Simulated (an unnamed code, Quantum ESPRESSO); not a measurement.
# Evanescent states of SrHfO3, cubic perovskite type, lattice constant set to 3.915 Å, part 3 of 4

Wanted: the complex band structure of SrHfO3, cubic perovskite type, lattice constant set to 3.915 Å, as for a tunnel barrier.

Quantum ESPRESSO 7.5; plane-wave DFT, LDA, JTH PAW pseudopotentials; cross-check by the unnamed code with PAW datasets.

So far. Step 2 (Self-consistent run): The run needed 11 iterations to bring the estimated error under 1e-09 Ry.

The structure was built from a prototype and need not be the compound's stable phase.

## 4. Complex bands with pwcond.x, with ewind = 1.0

Level of this step: complex band structure by pwcond; plane-wave DFT, LDA, JTH PAW pseudopotentials (Quantum ESPRESSO).

How much does a setting matter? One run is repeated with a change.

cbs.w.in reads:

```
&inputcond
  outdir = './out'
  prefixl = 'scf'
  band_file = 'cbs.w'
  ikind = 0
  ewind = 1.0
  epsproj = 1e-05
  nz1 = 7
  energy0 = 4.93
  denergy = -0.17
/
4
  0.00000000 0.00000000 1.00000000
  0.50000000 0.00000000 1.00000000
  0.50000000 0.50000000 1.00000000
  0.25000000 0.00000000 1.00000000
42
```

Started as:

```
OMP_NUM_THREADS=1 mpirun -n 2 pwcond.x -in cbs.w.in > cbs.w.out
```

What it wrote:

```text
[banner, memory and clock lines left out]
Program PWCOND v.7.5 starts
[citation notice left out]

[...]
./out/scf.save/
     file Sr.LDA_PW-JTH.UPF: wavefunction(s)  5S 0P 4D 0D renormalized
     file O.LDA_PW-JTH.UPF: wavefunction(s)  0S 2P 0P renormalized
     file Hf.LDA_PW-JTH.UPF: wavefunction(s)  5S 5P 6P 5D 0D renormalized

     IMPORTANT: XC functional enforced from input :
     Exchange-correlation= PW
                           (   1   4   0   0   0   0   0)
     Any further DFT definition will be discarded
     Please, verify this is what you really want

     Check: negative core charge=   -0.000002
     Reading collected, re-writing distributed wavefunctions

===== INPUT FILE containing the left lead =====

     GEOMETRY:

     lattice parameter (alat)  =       7.3983  a.u.
     the volume                =     404.9411 (a.u.)^3
     the cross section         =      54.7345 (a.u.)^2
     l of the unit cell        =       1.0000 (alat)
     number of atoms/cell      =            5
     number of atomic types    =            3

     crystal axes: (cart. coord. in units of alat)
               a(1) = (  1.0000  0.0000  0.0000 )
               a(2) = (  0.0000  1.0000  0.0000 )
               a(3) = (  0.0000  0.0000  1.0000 )

   Cartesian axes

     site n.     atom                  positions (alat units)
          1        Sr     tau(  1)=(  0.0000  0.0000  1.0000  )
          2        O      tau(  2)=(  0.5000  0.5000  1.0000  )
          3        Hf     tau(  3)=(  0.5000  0.5000  0.5000  )
          4        O      tau(  4)=(  0.5000  0.0000  0.5000  )
          5        O      tau(  5)=(  0.0000  0.5000  0.5000  )

     nr1s                      =           32
     nr2s                      =           32
     nr3s                      =           32
     nr1sx                     =           32
     nr2sx                     =           32
     nr3sx                     =           32
     nr1                       =           45
     nr2                       =           45
     nr3                       =           45
     nr1x                      =           45
     nr2x                      =           45
     nr3x                      =           45

 _______________________________
  Radii of nonlocal spheres:

     type       ibeta     ang. mom.          radius (alat units)
       Sr         1         0                    0.2971
       Sr         2         0                    0.2971
       Sr         3         1                    0.2971
       Sr         4         1                    0.2971
       Sr         5         2                    0.2971
       Sr         6         2                    0.2971
       O          1         0                    0.1910
       O          2         0                    0.1910
       O          3         1                    0.1910
       O          4         1                    0.1910
       Hf         1         0                    0.3237
       Hf         2         0                    0.3237
       Hf         3         1                    0.3237
       Hf         4         1                    0.3237
       Hf         5         2                    0.3237
       Hf         6         2                    0.3237
----- General information -----

----- Complex band structure calculation -----

     nrx                       =           32
     nry                       =           32
     nz1                       =            7

     energy0               =         4.9E+00
     denergy               =        -1.7E-01
     nenergy               =         42
     ecut2d                =         4.5E+01
     ewind                 =         1.0E+00
     epsproj               =         1.0E-05

     number of k_|| points=    4
                       cryst. coord.
        k(    1) = (   0.0000000   0.0000000), wk =   0.2500000
        k(    2) = (   0.5000000   0.0000000), wk =   0.2500000
        k(    3) = (   0.5000000   0.5000000), wk =   0.2500000
        k(    4) = (   0.2500000   0.0000000), wk =   0.2500000
----- Information about left lead -----

     nocros                   =           26
     noins                    =           34
     norb                     =           86
     norbf                    =           86
     nrz                      =           32

      iorb      type   ibeta   ang. mom.   m       position (alat)
        1        1       1        0        1   taunew(   1)=(  0.0000  0.0000  0.0000)
        2        1       2        0        1   taunew(   2)=(  0.0000  0.0000  0.0000)
[...]
86        2       4        1        3   taunew(  86)=(  0.5000  0.5000  1.0000)
 ngper, shell number =          193          29
 ngper, n2d =          193          81
---  E-Ef =    4.9300000  k =    0.0000000   0.0000000
---  ie =          1  ik =          1
 Nchannels of the left tip =            2
 Right moving states:
   k1(2pi/a)   k2(2pi/a)   E-Ef (eV)
   0.1990788  -0.0000000   4.9300000
   0.1990788  -0.0000000   4.9300000
 Left moving states:
   k1(2pi/a)   k2(2pi/a)   E-Ef (eV)
  -0.1990788   0.0000000   4.9300000
  -0.1990788   0.0000000   4.9300000

---  E-Ef =    4.7600000  k =    0.0000000   0.0000000
---  ie =          2  ik =          1
 Nchannels of the left tip =            2
 Right moving states:
   k1(2pi/a)   k2(2pi/a)   E-Ef (eV)
   0.1810536  -0.0000000   4.7600000
   0.1810536  -0.0000000   4.7600000
 Left moving states:
   k1(2pi/a)   k2(2pi/a)   E-Ef (eV)
  -0.1810536   0.0000000   4.7600000
  -0.1810536   0.0000000   4.7600000
[... further energies and points left out ...]
---  E-Ef =   -1.8700000  k =    0.2500000   0.0000000
---  ie =         41  ik =          4
 Nchannels of the left tip =            3
 Right moving states:
   k1(2pi/a)   k2(2pi/a)   E-Ef (eV)
  -0.0115789   0.0000000  -1.8700000
  -0.0491378   0.0000000  -1.8700000
  -0.2920660  -0.0000000  -1.8700000
 Left moving states:
   k1(2pi/a)   k2(2pi/a)   E-Ef (eV)
   0.0115789   0.0000000  -1.8700000
   0.0491378   0.0000000  -1.8700000
   0.2920659  -0.0000000  -1.8700000

---  E-Ef =   -2.0400000  k =    0.2500000   0.0000000
---  ie =         42  ik =          4
 Nchannels of the left tip =            2
 Right moving states:
   k1(2pi/a)   k2(2pi/a)   E-Ef (eV)
  -0.0830706   0.0000000  -2.0400000
  -0.1450801   0.0000000  -2.0400000
 Left moving states:
   k1(2pi/a)   k2(2pi/a)   E-Ef (eV)
   0.0830706   0.0000000  -2.0400000
   0.1450801   0.0000000  -2.0400000

[...]
```

The changed values were drawn from a wide range, not chosen for quality; the comparison shows what they did here together.

Beside the run it was changed from:

| quantity | this run | unchanged run | difference |
| --- | --- | --- | --- |
| peak of the smallest κ at the zone centre (Å⁻¹) | 0.293 | 0.293 | 0 |
| peak of the smallest κ at (1/2, 0) (Å⁻¹) | 0.33 | 0.33 | 0 |

The physical values in this table stay within 0.05 %.

## 5. Complex band structure, with ewind, epsproj = [0.1, 0.1]

One more run, with a changed input.

cbs.bad.in reads:

```
&inputcond
  outdir = './out'
  prefixl = 'scf'
  band_file = 'cbs.bad'
  ikind = 0
  ewind = 0.1
  epsproj = 0.1
  nz1 = 7
  energy0 = 4.93
  denergy = -0.17
/
4
  0.00000000 0.00000000 1.00000000
  0.50000000 0.00000000 1.00000000
  0.50000000 0.50000000 1.00000000
  0.25000000 0.00000000 1.00000000
42
```

Started as:

```
OMP_NUM_THREADS=1 mpirun -n 2 pwcond.x -in cbs.bad.in > cbs.bad.out
```

What it wrote:

```text
[banner, memory and clock lines left out]
Program PWCOND v.7.5 starts
[citation notice left out]

[...]
./out/scf.save/
     file Sr.LDA_PW-JTH.UPF: wavefunction(s)  5S 0P 4D 0D renormalized
     file O.LDA_PW-JTH.UPF: wavefunction(s)  0S 2P 0P renormalized
     file Hf.LDA_PW-JTH.UPF: wavefunction(s)  5S 5P 6P 5D 0D renormalized

     IMPORTANT: XC functional enforced from input :
     Exchange-correlation= PW
                           (   1   4   0   0   0   0   0)
     Any further DFT definition will be discarded
     Please, verify this is what you really want

     Check: negative core charge=   -0.000002
     Reading collected, re-writing distributed wavefunctions

===== INPUT FILE containing the left lead =====

     GEOMETRY:

     lattice parameter (alat)  =       7.3983  a.u.
     the volume                =     404.9411 (a.u.)^3
     the cross section         =      54.7345 (a.u.)^2
     l of the unit cell        =       1.0000 (alat)
     number of atoms/cell      =            5
     number of atomic types    =            3

     crystal axes: (cart. coord. in units of alat)
               a(1) = (  1.0000  0.0000  0.0000 )
               a(2) = (  0.0000  1.0000  0.0000 )
               a(3) = (  0.0000  0.0000  1.0000 )

   Cartesian axes

     site n.     atom                  positions (alat units)
          1        Sr     tau(  1)=(  0.0000  0.0000  1.0000  )
          2        O      tau(  2)=(  0.5000  0.5000  1.0000  )
          3        Hf     tau(  3)=(  0.5000  0.5000  0.5000  )
          4        O      tau(  4)=(  0.5000  0.0000  0.5000  )
          5        O      tau(  5)=(  0.0000  0.5000  0.5000  )

     nr1s                      =           32
     nr2s                      =           32
     nr3s                      =           32
     nr1sx                     =           32
     nr2sx                     =           32
     nr3sx                     =           32
     nr1                       =           45
     nr2                       =           45
     nr3                       =           45
     nr1x                      =           45
     nr2x                      =           45
     nr3x                      =           45

 _______________________________
  Radii of nonlocal spheres:

     type       ibeta     ang. mom.          radius (alat units)
       Sr         1         0                    0.2971
       Sr         2         0                    0.2971
       Sr         3         1                    0.2971
       Sr         4         1                    0.2971
       Sr         5         2                    0.2971
       Sr         6         2                    0.2971
       O          1         0                    0.1910
       O          2         0                    0.1910
       O          3         1                    0.1910
       O          4         1                    0.1910
       Hf         1         0                    0.3237
       Hf         2         0                    0.3237
       Hf         3         1                    0.3237
       Hf         4         1                    0.3237
       Hf         5         2                    0.3237
       Hf         6         2                    0.3237
----- General information -----

----- Complex band structure calculation -----

     nrx                       =           32
     nry                       =           32
     nz1                       =            7

     energy0               =         4.9E+00
     denergy               =        -1.7E-01
     nenergy               =         42
     ecut2d                =         4.5E+01
     ewind                 =         1.0E-01
     epsproj               =         1.0E-01

     number of k_|| points=    4
                       cryst. coord.
        k(    1) = (   0.0000000   0.0000000), wk =   0.2500000
        k(    2) = (   0.5000000   0.0000000), wk =   0.2500000
        k(    3) = (   0.5000000   0.5000000), wk =   0.2500000
        k(    4) = (   0.2500000   0.0000000), wk =   0.2500000
----- Information about left lead -----

     nocros                   =           26
     noins                    =           34
     norb                     =           86
     norbf                    =           86
     nrz                      =           32

      iorb      type   ibeta   ang. mom.   m       position (alat)
        1        1       1        0        1   taunew(   1)=(  0.0000  0.0000  0.0000)
        2        1       2        0        1   taunew(   2)=(  0.0000  0.0000  0.0000)
[...]
86        2       4        1        3   taunew(  86)=(  0.5000  0.5000  1.0000)
 ngper, shell number =          193          29
 ngper, n2d =          193          23
---  E-Ef =    4.9300000  k =    0.0000000   0.0000000
---  ie =          1  ik =          1
 Nchannels of the left tip =            2
 Right moving states:
   k1(2pi/a)   k2(2pi/a)   E-Ef (eV)
   0.1143554  -0.0000000   4.9300000
   0.1143554  -0.0000000   4.9300000
 Left moving states:
   k1(2pi/a)   k2(2pi/a)   E-Ef (eV)
  -0.1143554  -0.0000000   4.9300000
  -0.1143554  -0.0000000   4.9300000

---  E-Ef =    4.7600000  k =    0.0000000   0.0000000
---  ie =          2  ik =          1
 Nchannels of the left tip =            2
 Right moving states:
   k1(2pi/a)   k2(2pi/a)   E-Ef (eV)
   0.0889137  -0.0000000   4.7600000
   0.0889137  -0.0000000   4.7600000
 Left moving states:
   k1(2pi/a)   k2(2pi/a)   E-Ef (eV)
  -0.0889137  -0.0000000   4.7600000
  -0.0889137  -0.0000000   4.7600000
[... further energies and points left out ...]
---  E-Ef =   -1.8700000  k =    0.2500000   0.0000000
---  ie =         41  ik =          4
 Nchannels of the left tip =            2
 Right moving states:
   k1(2pi/a)   k2(2pi/a)   E-Ef (eV)
  -0.1774631   0.0000000  -1.8700000
  -0.2219856   0.0000000  -1.8700000
 Left moving states:
   k1(2pi/a)   k2(2pi/a)   E-Ef (eV)
   0.1774631  -0.0000000  -1.8700000
   0.2219856   0.0000000  -1.8700000

---  E-Ef =   -2.0400000  k =    0.2500000   0.0000000
---  ie =         42  ik =          4
 Nchannels of the left tip =            3
 Right moving states:
   k1(2pi/a)   k2(2pi/a)   E-Ef (eV)
  -0.0464169   0.0000000  -2.0400000
  -0.1965952   0.0000000  -2.0400000
  -0.2834009   0.0000000  -2.0400000
 Left moving states:
   k1(2pi/a)   k2(2pi/a)   E-Ef (eV)
   0.0464169   0.0000000  -2.0400000
   0.1965951  -0.0000000  -2.0400000
   0.2834009   0.0000000  -2.0400000

[...]
```

The run finished, but its numbers are not taken as the system's. The fault: a window of plane waves far too small, with a loose projection threshold.

[end of part 3 of 4]

[Logs are printed without paths, hosts, clocks, repeated set-up lines and the standing remarks that a program may print on its own settings, such as how far it seeks lower states.]

[Hosts, paths, dates, database ids (printed as entryN), source tags and the programs' standing remarks are cut or masked in the printed files.]

[Maps of the electrostatic potential energy from the unnamed code leave out the sawtooth potential of an applied field or a dipole correction, so their vacuum need not be flat; planar profiles and work functions include it.]
